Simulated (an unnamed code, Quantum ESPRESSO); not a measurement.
# Bi2Te3 quintuple layer, 1 layer against a metal electrode: the electrode's level over the Fermi level at a withheld member of a series

How the rows were computed: Quantum ESPRESSO 7.5, PBE, GBRV ultrasoft. The slab is relaxed neutral under PBE-D3(BJ), then held. ESM with bc3: vacuum below and a metal electrode about 6 Å above the top atoms. Fermi-Dirac smearing of 0.004 Ry and a dense mesh. Charges are set per cell from the starting area. The series steps the charge of the slab (positive: electrons removed).

```tsv
charge of the slab	electrode's level over the Fermi level (eV)
1 ×10¹³ e/cm²	6.085
2 ×10¹³ e/cm²	6.992
3 ×10¹³ e/cm²	7.887
4.5 ×10¹³ e/cm²	9.227
6 ×10¹³ e/cm²	10.568
7 ×10¹³ e/cm²	11.465
```

One more run was made and is withheld. What is the electrode's level over the Fermi level at 8 ×10¹³ e/cm²?

**Fit.** The rows at 6 ×10¹³ e/cm² and 7 ×10¹³ e/cm² give a slope of (11.465 − (10.568))/(7 − (6)) = 0.897, so a straight line gives 12.362 eV. A parabola through these and the row at 4.5 ×10¹³ e/cm² gives 12.364 eV.

**The withheld run.** 12.363 eV. The line misses by −0.001 and the parabola by +0.001 eV. Both misses are under 5 % of the step from the nearer row.

**Limits.** Vacuum fills the gap; ions don't answer the charge; added electrons can spill towards the electrode at the most negative charges. Charges count on the starting cell, which the relaxation changed by some per cent. Members without a usable value, or on the other side of zero field or charge, are not listed.

Wall times in the study that this comes from, which may hold more runs than are used here (Quantum ESPRESSO's pw.x, SCF, PBE, Bi2Te3, 5 atoms, k-mesh 18×18×1, cutoff 40 Ry): 10 runs, 3.2 to 4.4 min each, on 4 MPI ranks of Arm Neoverse V1, shared host.

[Logs are printed without paths, hosts, clocks, repeated set-up lines and the standing remarks that a program may print on its own settings, such as how far it seeks lower states.]
